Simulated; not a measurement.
# A breaking trace: 2-atom Cu bridge, between Cu (111) faces with adatoms, part 4 of 6

Aim: conductance and force as the electrodes are drawn apart.

DFT PBE, plane waves, PAW; relaxation of a junction, electrodes held but for their tips (the session's first sound run).

So far, conductance of the junction (G₀): step 3 (the open system, displacement 0 Å) 0.764; step 5 (displacement 0.35 Å) 0.708; step 7 (displacement 0.7 Å) 0.653.

## Step 8: Relaxing the junction, displacement 1.05 Å

This step: DFT PBE, plane waves, PAW; relaxation of a junction, electrodes held but for their tips.

The electrodes are moved to a displacement of 1.05 Å, starting from the last relaxed geometry, with the added length put in thirds behind each tip atom and into one gap between the tips; the free atoms then relax.

The cell differs from the one that the last finished run ended in (c 19.912 → 20.262 Å).

input.yaml

```yaml
crystal:
  lattice:
    - [7.7003928471, 0.0, 0.0]
    - [3.8501964236, 6.6687358247, 0.0]
    - [0.0, 0.0, 20.2616330186]
  atoms:
    - { symbol: Cu, position: [0.833333333, 0.833333333, 0.0] }
    - { symbol: Cu, position: [0.833333333, 0.166666667, 0.0] }
    - { symbol: Cu, position: [0.833333333, 0.5, 0.0] }
    - { symbol: Cu, position: [0.166666667, 0.833333333, 0.0] }
    - { symbol: Cu, position: [0.166666667, 0.166666667, 0.0] }
    - { symbol: Cu, position: [0.166666667, 0.5, 0.0] }
    - { symbol: Cu, position: [0.5, 0.833333333, 0.0] }
    - { symbol: Cu, position: [0.5, 0.166666667, 0.0] }
    - { symbol: Cu, position: [0.5, 0.5, 0.0] }
    - { symbol: Cu, position: [0.944444444, 0.944444444, 0.103435961] }
    - { symbol: Cu, position: [0.944444444, 0.277777778, 0.103435961] }
    - { symbol: Cu, position: [0.944444444, 0.611111111, 0.103435961] }
    - { symbol: Cu, position: [0.277777778, 0.944444444, 0.103435961] }
    - { symbol: Cu, position: [0.277777778, 0.277777778, 0.103435961] }
    - { symbol: Cu, position: [0.277777778, 0.611111111, 0.103435961] }
    - { symbol: Cu, position: [0.611111111, 0.944444444, 0.103435961] }
    - { symbol: Cu, position: [0.611111111, 0.277777778, 0.103435961] }
    - { symbol: Cu, position: [0.611111111, 0.611111111, 0.103435961] }
    - { symbol: Cu, position: [0.055555556, 0.055555556, 0.206871921] }
    - { symbol: Cu, position: [0.055555556, 0.388888889, 0.206871921] }
    - { symbol: Cu, position: [0.055555556, 0.722222222, 0.206871921] }
    - { symbol: Cu, position: [0.388888889, 0.055555556, 0.206871921] }
    - { symbol: Cu, position: [0.388888889, 0.388888889, 0.206871921] }
    - { symbol: Cu, position: [0.388888889, 0.722222222, 0.206871921] }
    - { symbol: Cu, position: [0.722222222, 0.055555556, 0.206871921] }
    - { symbol: Cu, position: [0.722222222, 0.388888889, 0.206871921] }
    - { symbol: Cu, position: [0.722222222, 0.722222222, 0.206871921] }
    - { symbol: Cu, position: [0.501607666, 0.500207045, 0.312571162] }
    - { symbol: Cu, position: [0.506987493, 0.499748855, 0.437087883] }
    - { symbol: Cu, position: [0.493012507, 0.500251145, 0.562912117] }
    - { symbol: Cu, position: [0.498392334, 0.499792955, 0.687428838] }
    - { symbol: Cu, position: [0.277777778, 0.277777778, 0.793128079] }
    - { symbol: Cu, position: [0.277777778, 0.611111111, 0.793128079] }
    - { symbol: Cu, position: [0.277777778, 0.944444444, 0.793128079] }
    - { symbol: Cu, position: [0.611111111, 0.277777778, 0.793128079] }
    - { symbol: Cu, position: [0.611111111, 0.611111111, 0.793128079] }
    - { symbol: Cu, position: [0.611111111, 0.944444444, 0.793128079] }
    - { symbol: Cu, position: [0.944444444, 0.277777778, 0.793128079] }
    - { symbol: Cu, position: [0.944444444, 0.611111111, 0.793128079] }
    - { symbol: Cu, position: [0.944444444, 0.944444444, 0.793128079] }
    - { symbol: Cu, position: [0.388888889, 0.388888889, 0.896564039] }
    - { symbol: Cu, position: [0.388888889, 0.722222222, 0.896564039] }
    - { symbol: Cu, position: [0.388888889, 0.055555556, 0.896564039] }
    - { symbol: Cu, position: [0.722222222, 0.388888889, 0.896564039] }
    - { symbol: Cu, position: [0.722222222, 0.722222222, 0.896564039] }
    - { symbol: Cu, position: [0.722222222, 0.055555556, 0.896564039] }
    - { symbol: Cu, position: [0.055555556, 0.388888889, 0.896564039] }
    - { symbol: Cu, position: [0.055555556, 0.722222222, 0.896564039] }
    - { symbol: Cu, position: [0.055555556, 0.055555556, 0.896564039] }
kpoints:
  mp_grid: { grid: [2, 2, 1] }
scf:
  occupations: { method: fermi_dirac, width: 0.1 }
hamiltonian:
  xc: pbe
relax:
  constraints:
    - { sites: [0, 1, 2, 3, 4, 5, 6, 7, 8, 9, 10, 11, 12, 13, 14, 15, 16, 17, 18, 19, 20, 21, 22, 23, 24, 25, 26, 31, 32, 33, 34, 35, 36, 37, 38, 39, 40, 41, 42, 43, 44, 45, 46, 47, 48] }
  f_tol: 0.05
  max_steps: 45
```

The run is started by

```console
dft run input.yaml --threads 16 --pin off --max-ram 61440MiB --backend cuda --events-out ev --progress --plain --runs-dir out --max-vram 78GiB
```

Numbers of over 12 decimals in the logs are rounded to 6 here.

Output:

```text
[...]
GPU FFT provider: cuFFT
GPU libraries: cuBLAS 13.8.1, cuFFT 12.4.0, cuSOLVER 12.3.2
[...]
Crystal: 49 atoms, lattice volume = 1040.473 Å³
Basis set: ecut = 420 eV, 20281 PW (Γ), exchange–correlation on 108×108×288 points (8 copies of the dense FFT grid, shifted against one another)
Bands: 559, of which v1, the nominal top of the filled ones, is band 466 counted from 1 (465 counted from 0)
[...]
- { symbol: Cu, position: [0.166666667, 0.166666667, 0.0] }
    - { symbol: Cu, position: [0.166667, 0.5, 0.0] }
    - { symbol: Cu, position: [0.500000, 0.833333333, 0.0] }
    - { symbol: Cu, position: [0.500000, 0.166666667, 0.0] }
[...]
- { symbol: Cu, position: [0.722222, 0.055555556, 0.896564] }
    - { symbol: Cu, position: [0.055556, 0.388888889, 0.896564] }
    - { symbol: Cu, position: [0.055556, 0.722222222, 0.896564] }
    - { symbol: Cu, position: [0.055556, 0.055555556, 0.896564] }
[key lines of the parts left out:]
SCF converged after 6 iterations
Free energy (F): -324618.326838 eV
Fermi energy:    7.203743 eV
```

It took 4.8 s on 1 × NVIDIA GB200 with 16 threads of Arm Neoverse V2, shared host; peak memory 1.5 GiB.

Step by step:

```tsv
step	energy less that of the first step (eV)	largest force component (eV/Å)
1	0.0000	0.3747
2	-0.0193	0.2632
3	-0.0416	0.0458
4	-0.0416	0.0456
```

Forces are held to the 2 operations that the run works with; a distortion that breaks them can't arise in this run.

The atoms that moved most (Å):

```tsv
atom	dx	dy	dz	length
Cu31	0.013	0.002	0.092	0.093
Cu28	-0.013	-0.002	-0.092	0.093
Cu30	0.063	-0.002	-0.028	0.069
Cu29	-0.063	0.002	0.028	0.069
```

The largest force component on a free atom ends at 0.046 eV/Å, under the limit of 0.05. The apex atoms end 7.78 Å apart, and their nearest bridge atoms lie at 2.64 Å (Cu–Cu) and 2.64 Å (Cu–Cu).

## Step 9: The open system, displacement 1.05 Å

This step: DFT PBE, plane waves, PAW; transmission of a junction between electrodes.

The transmission is computed for this geometry in the same way.

input.yaml: that of step 8 with these lines changed.

```diff
@@ -33,6 +33,6 @@
     - { symbol: Cu, position: [0.722222222, 0.722222222, 0.206871921] }
-    - { symbol: Cu, position: [0.501607666, 0.500207045, 0.312571162] }
-    - { symbol: Cu, position: [0.506987493, 0.499748855, 0.437087883] }
-    - { symbol: Cu, position: [0.493012507, 0.500251145, 0.562912117] }
-    - { symbol: Cu, position: [0.498392334, 0.499792955, 0.687428838] }
+    - { symbol: Cu, position: [0.4999815248, 0.4999586991, 0.3080172409] }
+    - { symbol: Cu, position: [0.4986447671, 0.5000714176, 0.4384471761] }
+    - { symbol: Cu, position: [0.5013552329, 0.4999285824, 0.5615528239] }
+    - { symbol: Cu, position: [0.5000184752, 0.5000413009, 0.6919827591] }
     - { symbol: Cu, position: [0.277777778, 0.277777778, 0.793128079] }
@@ -56,3 +56,3 @@
 kpoints:
-  mp_grid: { grid: [2, 2, 1] }
+  mp_grid: { grid: [4, 4, 1] }
 scf:
@@ -61,6 +61,6 @@
   xc: pbe
-relax:
-  constraints:
-    - { sites: [0, 1, 2, 3, 4, 5, 6, 7, 8, 9, 10, 11, 12, 13, 14, 15, 16, 17, 18, 19, 20, 21, 22, 23, 24, 25, 26, 31, 32, 33, 34, 35, 36, 37, 38, 39, 40, 41, 42, 43, 44, 45, 46, 47, 48] }
-  f_tol: 0.05
-  max_steps: 45
+output:
+  transmission: { leads: [[40, 8]], e_range: [-0.5, 0.5], de: 0.035, kmesh: [4, 4] }
+  write_potential: true
+  write_density: true
+  volumetric_format: npy
```

Output:

```text
[...]
GPU FFT provider: cuFFT
GPU libraries: cuBLAS 13.8.1, cuFFT 12.4.0, cuSOLVER 12.3.2
[...]
Crystal: 49 atoms, lattice volume = 1040.473 Å³
Basis set: ecut = 420 eV, 20281 PW (Γ)
Bands: 559, of which v1, the nominal top of the filled ones, is band 466 counted from 1 (465 counted from 0)
Symmetry: 2 space group operations
[...]
k-points: 10 of 16
[...]
--- Transmission ---
  basis      : 451 plane waves across, 26 finite elements along
  points     : 10, standing for a mesh of 4 x 4
  on the GPU : 10 of these points
[...]
filled         : 38.4 meV under the level at which it is neutral
    channels       : 7.312500e0 a spin
[...]
junction   : crystal 0 to crystal 0, 0.35 to 18.52 Å
    transmission   : 6.044557e-1 a spin
[...]
resistance     : 9.7658e-3 Ω µm² beyond half of each lead's own
[key lines of the parts left out:]
SCF converged after 12 iterations
Free energy (F): -324619.822518 eV
Fermi energy:    7.128721 eV
```

It took 67 s on 1 × NVIDIA GB200 with 16 threads; peak memory 5.1 GiB.

The transmission, one spin by energy, zero at the Fermi level:

```tsv
energy (eV)	transmission, one spin
-0.500	0.795
-0.465	1.78
-0.395	0.313
-0.360	0.527
-0.325	0.668
-0.255	0.798
-0.220	0.828
-0.185	0.839
-0.115	0.873
-0.080	0.886
-0.045	0.682
-0.010	0.605
0.025	0.573
0.060	0.564
0.095	0.557
0.165	0.560
0.200	0.560
0.235	0.565
0.305	0.623
0.340	0.604
0.375	0.588
0.445	0.875
0.480	0.810
```

The conductance is 0.621 G₀. The conductance is 0.95 times that of the last run that gave one. The lead's Hamiltonian steps by 48.3 meV, which the program calls too much for a lead. The largest term of the program's error estimate is 33 %, from the k-mesh.

## Step 10: Relaxing the junction, displacement 1.4 Å

This step: DFT PBE, plane waves, PAW; relaxation of a junction, electrodes held but for their tips.

The electrodes are moved to a displacement of 1.4 Å, starting from the last relaxed geometry, with the added length put in thirds behind each tip atom and into one gap between the tips; the free atoms then relax.

The cell differs from the one that the last finished run ended in (c 20.262 → 20.612 Å).

input.yaml

```yaml
crystal:
  lattice:
    - [7.7003928471, 0.0, 0.0]
    - [3.8501964236, 6.6687358247, 0.0]
    - [0.0, 0.0, 20.6116330186]
  atoms:
    - { symbol: Cu, position: [0.833333333, 0.833333333, 0.0] }
    - { symbol: Cu, position: [0.833333333, 0.166666667, 0.0] }
    - { symbol: Cu, position: [0.833333333, 0.5, 0.0] }
    - { symbol: Cu, position: [0.166666667, 0.833333333, 0.0] }
    - { symbol: Cu, position: [0.166666667, 0.166666667, 0.0] }
    - { symbol: Cu, position: [0.166666667, 0.5, 0.0] }
    - { symbol: Cu, position: [0.5, 0.833333333, 0.0] }
    - { symbol: Cu, position: [0.5, 0.166666667, 0.0] }
    - { symbol: Cu, position: [0.5, 0.5, 0.0] }
    - { symbol: Cu, position: [0.944444444, 0.944444444, 0.101679546] }
    - { symbol: Cu, position: [0.944444444, 0.277777778, 0.101679546] }
    - { symbol: Cu, position: [0.944444444, 0.611111111, 0.101679546] }
    - { symbol: Cu, position: [0.277777778, 0.944444444, 0.101679546] }
    - { symbol: Cu, position: [0.277777778, 0.277777778, 0.101679546] }
    - { symbol: Cu, position: [0.277777778, 0.611111111, 0.101679546] }
    - { symbol: Cu, position: [0.611111111, 0.944444444, 0.101679546] }
    - { symbol: Cu, position: [0.611111111, 0.277777778, 0.101679546] }
    - { symbol: Cu, position: [0.611111111, 0.611111111, 0.101679546] }
    - { symbol: Cu, position: [0.055555556, 0.055555556, 0.203359091] }
    - { symbol: Cu, position: [0.055555556, 0.388888889, 0.203359091] }
    - { symbol: Cu, position: [0.055555556, 0.722222222, 0.203359091] }
    - { symbol: Cu, position: [0.388888889, 0.055555556, 0.203359091] }
    - { symbol: Cu, position: [0.388888889, 0.388888889, 0.203359091] }
    - { symbol: Cu, position: [0.388888889, 0.722222222, 0.203359091] }
    - { symbol: Cu, position: [0.722222222, 0.055555556, 0.203359091] }
    - { symbol: Cu, position: [0.722222222, 0.388888889, 0.203359091] }
    - { symbol: Cu, position: [0.722222222, 0.722222222, 0.203359091] }
    - { symbol: Cu, position: [0.499981525, 0.499958699, 0.308447126] }
    - { symbol: Cu, position: [0.498644767, 0.500071418, 0.436662269] }
    - { symbol: Cu, position: [0.501355233, 0.499928582, 0.563337731] }
    - { symbol: Cu, position: [0.500018475, 0.500041301, 0.691552874] }
    - { symbol: Cu, position: [0.277777778, 0.277777778, 0.796640909] }
    - { symbol: Cu, position: [0.277777778, 0.611111111, 0.796640909] }
    - { symbol: Cu, position: [0.277777778, 0.944444444, 0.796640909] }
    - { symbol: Cu, position: [0.611111111, 0.277777778, 0.796640909] }
    - { symbol: Cu, position: [0.611111111, 0.611111111, 0.796640909] }
    - { symbol: Cu, position: [0.611111111, 0.944444444, 0.796640909] }
    - { symbol: Cu, position: [0.944444444, 0.277777778, 0.796640909] }
    - { symbol: Cu, position: [0.944444444, 0.611111111, 0.796640909] }
    - { symbol: Cu, position: [0.944444444, 0.944444444, 0.796640909] }
    - { symbol: Cu, position: [0.388888889, 0.388888889, 0.898320454] }
    - { symbol: Cu, position: [0.388888889, 0.722222222, 0.898320454] }
    - { symbol: Cu, position: [0.388888889, 0.055555556, 0.898320454] }
    - { symbol: Cu, position: [0.722222222, 0.388888889, 0.898320454] }
    - { symbol: Cu, position: [0.722222222, 0.722222222, 0.898320454] }
    - { symbol: Cu, position: [0.722222222, 0.055555556, 0.898320454] }
    - { symbol: Cu, position: [0.055555556, 0.388888889, 0.898320454] }
    - { symbol: Cu, position: [0.055555556, 0.722222222, 0.898320454] }
    - { symbol: Cu, position: [0.055555556, 0.055555556, 0.898320454] }
kpoints:
  mp_grid: { grid: [2, 2, 1] }
scf:
  occupations: { method: fermi_dirac, width: 0.1 }
hamiltonian:
  xc: pbe
relax:
  constraints:
    - { sites: [0, 1, 2, 3, 4, 5, 6, 7, 8, 9, 10, 11, 12, 13, 14, 15, 16, 17, 18, 19, 20, 21, 22, 23, 24, 25, 26, 31, 32, 33, 34, 35, 36, 37, 38, 39, 40, 41, 42, 43, 44, 45, 46, 47, 48] }
  f_tol: 0.05
  max_steps: 45
```

Output:

```text
[...]
GPU FFT provider: cuFFT
GPU libraries: cuBLAS 13.8.1, cuFFT 12.4.0, cuSOLVER 12.3.2
[...]
Crystal: 49 atoms, lattice volume = 1058.446 Å³
Basis set: ecut = 420 eV, 20667 PW (Γ), exchange–correlation on 108×108×288 points (8 copies of the dense FFT grid, shifted against one another)
Bands: 559, of which v1, the nominal top of the filled ones, is band 466 counted from 1 (465 counted from 0)
[...]
- { symbol: Cu, position: [0.166666667, 0.166666667, 0.0] }
    - { symbol: Cu, position: [0.166666667, 0.5, 0.0] }
    - { symbol: Cu, position: [0.5, 0.833333333, 0.0] }
    - { symbol: Cu, position: [0.500000, 0.166666667, 0.0] }
[...]
- { symbol: Cu, position: [0.722222, 0.055555556, 0.898320] }
    - { symbol: Cu, position: [0.055556, 0.388888889, 0.898320] }
    - { symbol: Cu, position: [0.055556, 0.722222222, 0.898320] }
    - { symbol: Cu, position: [0.055556, 0.055555556, 0.898320] }
[key lines of the parts left out:]
SCF converged after 9 iterations
Free energy (F): -324618.056974 eV
Fermi energy:    7.024337 eV
```

Run time: 3.9 s. Hardware: 1 × NVIDIA GB200 with 16 threads; peak memory 1.5 GiB.

The largest force component on a free atom ends at 0.014 eV/Å, under the limit of 0.05. The apex atoms end 8.16 Å apart, and their nearest bridge atoms lie at 2.87 Å (Cu–Cu) and 2.87 Å (Cu–Cu).

## Step 11: Transmission between the leads, displacement 1.4 Å

This step: DFT PBE, plane waves, PAW; transmission of a junction between electrodes.

The transmission is computed for this geometry in the same way.

input.yaml: that of step 10 with these lines changed.

```diff
@@ -33,6 +33,6 @@
     - { symbol: Cu, position: [0.722222222, 0.722222222, 0.203359091] }
-    - { symbol: Cu, position: [0.499981525, 0.499958699, 0.308447126] }
-    - { symbol: Cu, position: [0.498644767, 0.500071418, 0.436662269] }
-    - { symbol: Cu, position: [0.501355233, 0.499928582, 0.563337731] }
-    - { symbol: Cu, position: [0.500018475, 0.500041301, 0.691552874] }
+    - { symbol: Cu, position: [0.5000019789, 0.5000002525, 0.3020702155] }
+    - { symbol: Cu, position: [0.5000048818, 0.499999573, 0.4413692356] }
+    - { symbol: Cu, position: [0.4999951182, 0.500000427, 0.5586307644] }
+    - { symbol: Cu, position: [0.4999980211, 0.4999997475, 0.6979297845] }
     - { symbol: Cu, position: [0.277777778, 0.277777778, 0.796640909] }
@@ -56,3 +56,3 @@
 kpoints:
-  mp_grid: { grid: [2, 2, 1] }
+  mp_grid: { grid: [4, 4, 1] }
 scf:
@@ -61,6 +61,6 @@
   xc: pbe
-relax:
-  constraints:
-    - { sites: [0, 1, 2, 3, 4, 5, 6, 7, 8, 9, 10, 11, 12, 13, 14, 15, 16, 17, 18, 19, 20, 21, 22, 23, 24, 25, 26, 31, 32, 33, 34, 35, 36, 37, 38, 39, 40, 41, 42, 43, 44, 45, 46, 47, 48] }
-  f_tol: 0.05
-  max_steps: 45
+output:
+  transmission: { leads: [[40, 8]], e_range: [-0.5, 0.5], de: 0.035, kmesh: [4, 4] }
+  write_potential: true
+  write_density: true
+  volumetric_format: npy
```

Output:

```text
Warning: the atoms were moved onto the symmetric positions of the space group found under crystal.symmetry.tolerance 1.0e-5 (fractional; no operation is sought that the atoms, as they stand in a round, miss by more than twice it, and no atom is moved by as much as it), and the run uses the moved positions. Before a round's move an operation carried an atom to 7.19e-5 Å from where it should land, the largest such dist [...]
[...]
--- Transmission ---
  basis      : 451 plane waves across, 26 finite elements along
  points     : 4, standing for a mesh of 4 x 4
  on the GPU : 4 of these points
[...]
filled         : 38.2 meV under the level at which it is neutral
    channels       : 7.312500e0 a spin
[...]
junction   : crystal 0 to crystal 0, 0.35 to 18.87 Å
    transmission   : 4.970700e-1 a spin
[...]
resistance     : 1.2275e-2 Ω µm² beyond half of each lead's own
[key lines of the parts left out:]
SCF converged after 12 iterations
Free energy (F): -324619.542384 eV
Fermi energy:    6.948380 eV
```

It took 30 s on 1 × NVIDIA GB200 with 16 threads; peak memory 5.1 GiB.

The conductance is 0.503 G₀. The conductance is 0.81 times that of the last run that gave one. The lead's Hamiltonian steps by 48.9 meV, which the program calls too much for a lead. The largest term of the program's error estimate is 42 %, from the k-mesh.

(Continued in part 5 of 6.)

[Logs are printed without paths, hosts, clocks, repeated set-up lines and the standing remarks that a program may print on its own settings, such as how far it seeks lower states.]

[Hosts, paths, dates, database ids (printed as entryN), source tags and the programs' standing remarks are cut or masked in the printed files.]
